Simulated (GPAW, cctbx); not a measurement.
# How far are the atoms of MgCo3C from free atoms?

Aim: compute the bonding part of the density of MgCo3C, find which reflections carry it, and see how it biases an ordinary refinement.

The structure was built from the perovskite structure type, with a starting volume within about 10 % of a database entry's, and then relaxed; it need not be the stable form. All numbers below are calculated.

### 1. Find the equilibrium geometry

The density hangs on the geometry, so cell and atoms are relaxed first, with the symmetry held. The cutoff is set higher than for the density because stress converges slowly with plane waves.

Settings: GPAW 26.7.0, PBE, 670 eV, 5×5×5 k-points, Fermi–Dirac width 0.1 eV, spin-polarised, BFGS to 0.03 eV/Å.

```text
cell
1.0
     3.893001290    0.000000000    0.000000000
     0.000000000    3.893001290    0.000000000
     0.000000000    0.000000000    3.893001290
Mg C Co
1 1 3
Direct
0.000000000 0.000000000 0.000000000
0.500000000 0.500000000 0.500000000
0.000000000 0.500000000 0.500000000
0.500000000 0.000000000 0.500000000
0.500000000 0.500000000 0.000000000
```

```console
$ OMP_NUM_THREADS=1 mpirun -n 4 gpaw python run.py > gpaw.log
```

```text
BFGS:    0      -35.794484        1.027533
BFGS:    1      -35.837255        0.934403
BFGS:    2      -36.016768        0.142003
BFGS:    3      -36.021188        0.014988
cell  3.7836 3.7836 3.7836  90.00 90.00 90.00
volume 54.164 A^3, largest force 0.000 eV/A, largest stress 0.22 GPa
```

After 3 steps the volume has changed by -8.2 % and the energy by -0.227 eV; the largest stress left is 0.22 GPa. It took 30 s on 4 cores of INTEL(R) XEON(R) PLATINUM 8581C CPU @ 2.30GHz (Emerald Rapids) (shared host), peak memory 0.9 GiB.

Relaxed structure: Pm-3m (no. 221), a = 3.7836 Å, b = 3.7836 Å, c = 3.7836 Å, α = 90.00°, β = 90.00°, γ = 90.00°.

| atom | mult. | x | y | z |
| --- | --- | --- | --- | --- |
| Co1 | 3 | 0 | 1/2 | 1/2 |
| Mg1 | 1 | 0 | 0 | 0 |
| C1 | 1 | 1/2 | 1/2 | 1/2 |

### 2. The all-electron density

X-rays see the whole electron density, so the PAW density is rebuilt with its core regions. Subtracting spherical free atoms from the same code cancels the cores and leaves the deformation density Δρ, the part due to bonding.

Settings: PBE, 550 eV, 6×6×6 k-points, Fermi–Dirac width 0.1 eV, spin-polarised; primitive cell of 5 atoms.

```console
$ OMP_NUM_THREADS=1 mpirun -n 4 gpaw python run.py > gpaw.log
```

```text
|iter:   1|       0s |  -36.369661 | +0.49 |       |  +6.0115|
|iter:   2|       0s |  -36.047822 | -1.69 | -1.00 |  +5.9148|
|iter:   3|       1s |  -35.531974 | -1.26 | -1.03 |  +4.1284|
...
|iter:  13|       8s |  -35.849349c| -6.85 | -4.04c|  +0.9624|
|iter:  14|       8s |  -35.849241c| -7.06 | -4.48c|  +0.9608|
|iter:  15|       9s |  -35.849256c| -7.96c| -4.95c|  +0.9613|
```

```text
grid (42, 42, 42)  electrons 99.000  moved by bonding 0.807 e
deformation density beyond 0.5 A of the nuclei: max 0.490, min -0.159 e/A^3
atom        x       y       z   Voronoi charge  moment
Co1    0.0000  0.5000  0.5000     -0.013       0.36
Co2    0.5000  0.0000  0.5000     -0.013       0.36
Co3    0.5000  0.5000  0.0000     -0.013       0.36
Mg4    0.0000  0.0000  0.0000      0.326      -0.01
C 5    0.5000  0.5000  0.5000     -0.287      -0.02
mean inner potential of superposed free atoms 24.047 V
total magnetic moment 0.961 muB
```

Deformation density in a plane through the shortest contact of the Co atom at the origin, in 0.01 e/Å³ (clipped at ±99); x from -1.6 to 3.5 Å, y from 2.4 down to -2.4 Å:

```text
 -8  -4  -1   0   0   0   0   0  -2  -7   0  -7  -5  -1   0   0
  .   2  -1   0   0   0   0  -1   0   .   .   .   1  -1   0   0
  .  -3  -1   0   0   0   0  -1  -2 -12   .   .  -4  -1   0   0
 -2  -2   0   0   0  -1   0   0  -1  -3   1  -1  -2   0   0   0
  7   4   1  -2  -1   0  -2   0   3   5   9   8   4   2  -1  -2
  3   6   3  -6 -18   . -10  -1   6   5   .   4   6   4  -5 -16
  .   9   7   2   .   .   .   3   9   .   .   .   7   8   2   .
  3   6   3  -6 -18   . -10  -1   6   5   .   4   6   4  -5 -16
  7   4   1  -2  -1   0  -2   0   3   5   9   8   4   2  -1  -2
 -2  -2   0   0   0  -1   0   0  -1  -3   1  -1  -2   0   0   0
  .  -3  -1   0   0   0   0  -1  -2 -12   .   .  -4  -1   0   0
  .   2  -1   0   0   0   0  -1   0   .   .   .   1  -1   0   0
 -8  -4  -1   0   0   0   0   0  -2  -7   0  -7  -5  -1   0   0
```

Atoms in or within 0.15 Å of the plane: Co (0.0, 0.0), Co (1.9, 1.9), Co (1.9, -1.9), C (1.9, 0.0) Å. Dots mark points within about 0.45 Å of a nucleus; large values next to them are atomic features.

C gains most (-0.29 e) and Mg loses most (+0.33 e), as electronegativity suggests. Such charges fall far short of formal ones, since overlapping free atoms already put density on their neighbours. Along the shortest contact from the Co atom at the map's origin, Co–C at 1.89 Å, Δρ is +0.07 e/Å³ at the midpoint and highest, +0.09, 1.17 Å from Co (points within 0.5 Å of a nucleus left out): a modest build-up. At the midpoints of other shortest contacts it is +0.01 (Co–Co, 2.67 Å), -0.01 (Co–Mg, 2.67 Å) and 0.00 (Mg–C, 3.28 Å) e/Å³. Point values carry grid noise of about 0.01 e/Å³. The cell's moment is 0.96 μB; the largest inside an atomic sphere is 0.36 μB. The run needed 15 iterations, 15 s.

### 3. Structure factors

The Fourier components of Δρ, added to those of the free atoms, give the static X-ray structure factors; the Mott–Bethe relation turns them into the Fourier components V of the potential that fast electrons feel.

```text
static structure factors of the conventional cell: F in electrons, V (Mott-Bethe) in volts
   h  k  l      d  |F| table  |F| free   |F| DFT   change   |V| free  |V| DFT  change %
   0  1  0  3.7836    18.333    18.300    18.687    0.388     3.271    2.802    -14.4
   0  1  1  2.6754     8.893     8.830     8.835    0.004     0.103    0.100     -2.6
   1  1  1  2.1845    65.439    65.088    64.985   -0.103     8.848    8.890      0.5
   0  2  0  1.8918    67.367    67.007    67.078    0.071     9.689    9.668     -0.2
   0  2  1  1.6921    12.887    12.821    12.887    0.066     1.982    1.966     -0.8
   1  2  1  1.5446     7.476     7.413     7.303   -0.109     0.320    0.343      6.9
   0  2  2  1.3377    54.875    54.711    54.703   -0.008     6.707    6.708      0.0
   1  2  2  1.2612    10.510    10.510    10.484   -0.026     1.412    1.416      0.2
   0  3  0  1.2612    10.510    10.510    10.203   -0.307     1.412    1.453      2.9
   0  3  1  1.1965     6.342     6.334     6.426    0.092     0.323    0.312     -3.4
   1  3  1  1.1408    44.936    44.856    44.867    0.011     4.641    4.640     -0.0
   2  2  2  1.0922    46.850    46.808    46.772   -0.036     5.269    5.273      0.1
   0  3  2  1.0494     9.182     9.203     9.068   -0.135     1.099    1.112      1.1
   1  3  2  1.0112     5.551     5.565     5.617    0.053     0.297    0.293     -1.5
```

The largest X-ray change is +0.39 e on 010, 2.1 % of |F|. For electrons V goes as (Z − F)/g², so a change of F counts against Z − F, which is small at low angle and wherever the atoms' terms cancel: |V| of 010 moves by -14.4 % (3.27 to 2.80 V) against +2.1 % in |F|. The last three rows still change by up to 0.14 e, so the effect has not died out in this range. The tabulated Hartree–Fock atoms differ from the free DFT atoms by up to 0.36 e, so the choice of reference atom matters too.

### 4. The functional ladder

The same geometry is run with other functionals, to see whether the bonding signal is larger than the spread between approximations. Free atoms are LDA for LDA and PBE otherwise. Any other changed setting is in the row's label.

```csv
run,ΔF 010 (e),ΔF 030 (e),ΔF 121 (e),q(C) (e),moved (e),time
PBE,+0.388,-0.307,-0.109,-0.287,0.807,15 s
LDA,+0.391,-0.290,-0.111,-0.276,0.782,14 s
revPBE,+0.391,-0.315,-0.108,-0.289,0.813,15 s
```

At the base's settings ΔF(010) spans +0.388 to +0.391 e, a spread of 1 % of the PBE value; over the three listed reflections the spread is at most 8 %, so sign and size hold across the functionals. The magnetic state differs between the runs (cell moments PBE 0.96, LDA 0.44, revPBE 1.00 μB), and that enters the spread. Times are from shared hosts.

### 5. What a spherical-atom refinement makes of it

Routine crystallography fits spherical atoms. To see the bias, intensities are simulated from tabulated atoms plus the DFT change ΔF, so that bonding alone can misfit (1838 reflections of the full sphere, merged to the counts below, to 0.5 Å, 1 % proportional noise plus counting noise, assumed isotropic U as listed, Δρ smeared by the mean U) and refined with cctbx over different ranges.

| range | data | R1 | GooF | U Co1 (true 0.0101) | U Mg1 (true 0.013) | U C1 (true 0.0152) | largest shift (Å) | Δρ max, min (e/Å³) |
| --- | --- | --- | --- | --- | --- | --- | --- | --- |
| all data | 71 | 0.0050 | 2.06 | 0.0101 | 0.0129 | 0.0152 | 0.0000 | 0.32, -0.27 |
| low resolution, d > 0.84 | 21 | 0.0044 | 2.99 | 0.0103 | 0.0128 | 0.0149 | 0.0000 | 0.14, -0.12 |
| high order, d < 0.75 | 45 | 0.0052 | 1.56 | 0.0101 | 0.0129 | 0.0152 | 0.0000 | 0.19, -0.19 |
| occupancies free, d > 0.7 | 32 | 0.0045 | 2.56 | 0.0102 | 0.0129 | 0.0159 | 0.0000 | 0.16, -0.17 |

With all data GooF is 2.06, so the misfit of spherical atoms stands above the noise; the top residual peak lies 0.47 Å from Co and 1.95 Å from C. No U is off by more than 3 s.u. at low resolution. Symmetry fixes every coordinate, so the shifts are zero by construction. With Co1 held at 1 and the scale free, the other occupancies refine to Mg1 0.999(0.007) and C1 1.021(0.018), within three s.u. of full.

### 6. Answer

Bonding moves 0.81 e in the primitive cell of MgCo3C and changes the structure factors of the conventional cell in the table above by at most 0.39 e (010, 2.1 %), and among reflections above 2 % of the strongest by up to 2.9 % (030). The shortest bond, Co–C, has Δρ = +0.07 e/Å³ at its midpoint. At the base's settings ΔF(010) spans +0.388 to +0.391 e, a spread of 1 % of the PBE value; over the three listed reflections the spread is at most 8 %, so sign and size hold across the functionals. With all data GooF is 2.06, so the misfit of spherical atoms stands above the noise. Limits: static density, frozen cores, no spin–orbit coupling; a ferromagnetic start is the only order tried, and the real ground state may be antiferromagnetic or insulating.

[Outputs are excerpts: Python notices, other lines and further rows are left out; steps that failed or that the build refused (PBEsol, TPSS) are not shown.]

[Logs are printed without paths, hosts, clocks, repeated set-up lines and the standing remarks that a program may print on its own settings, such as how far it seeks lower states.]
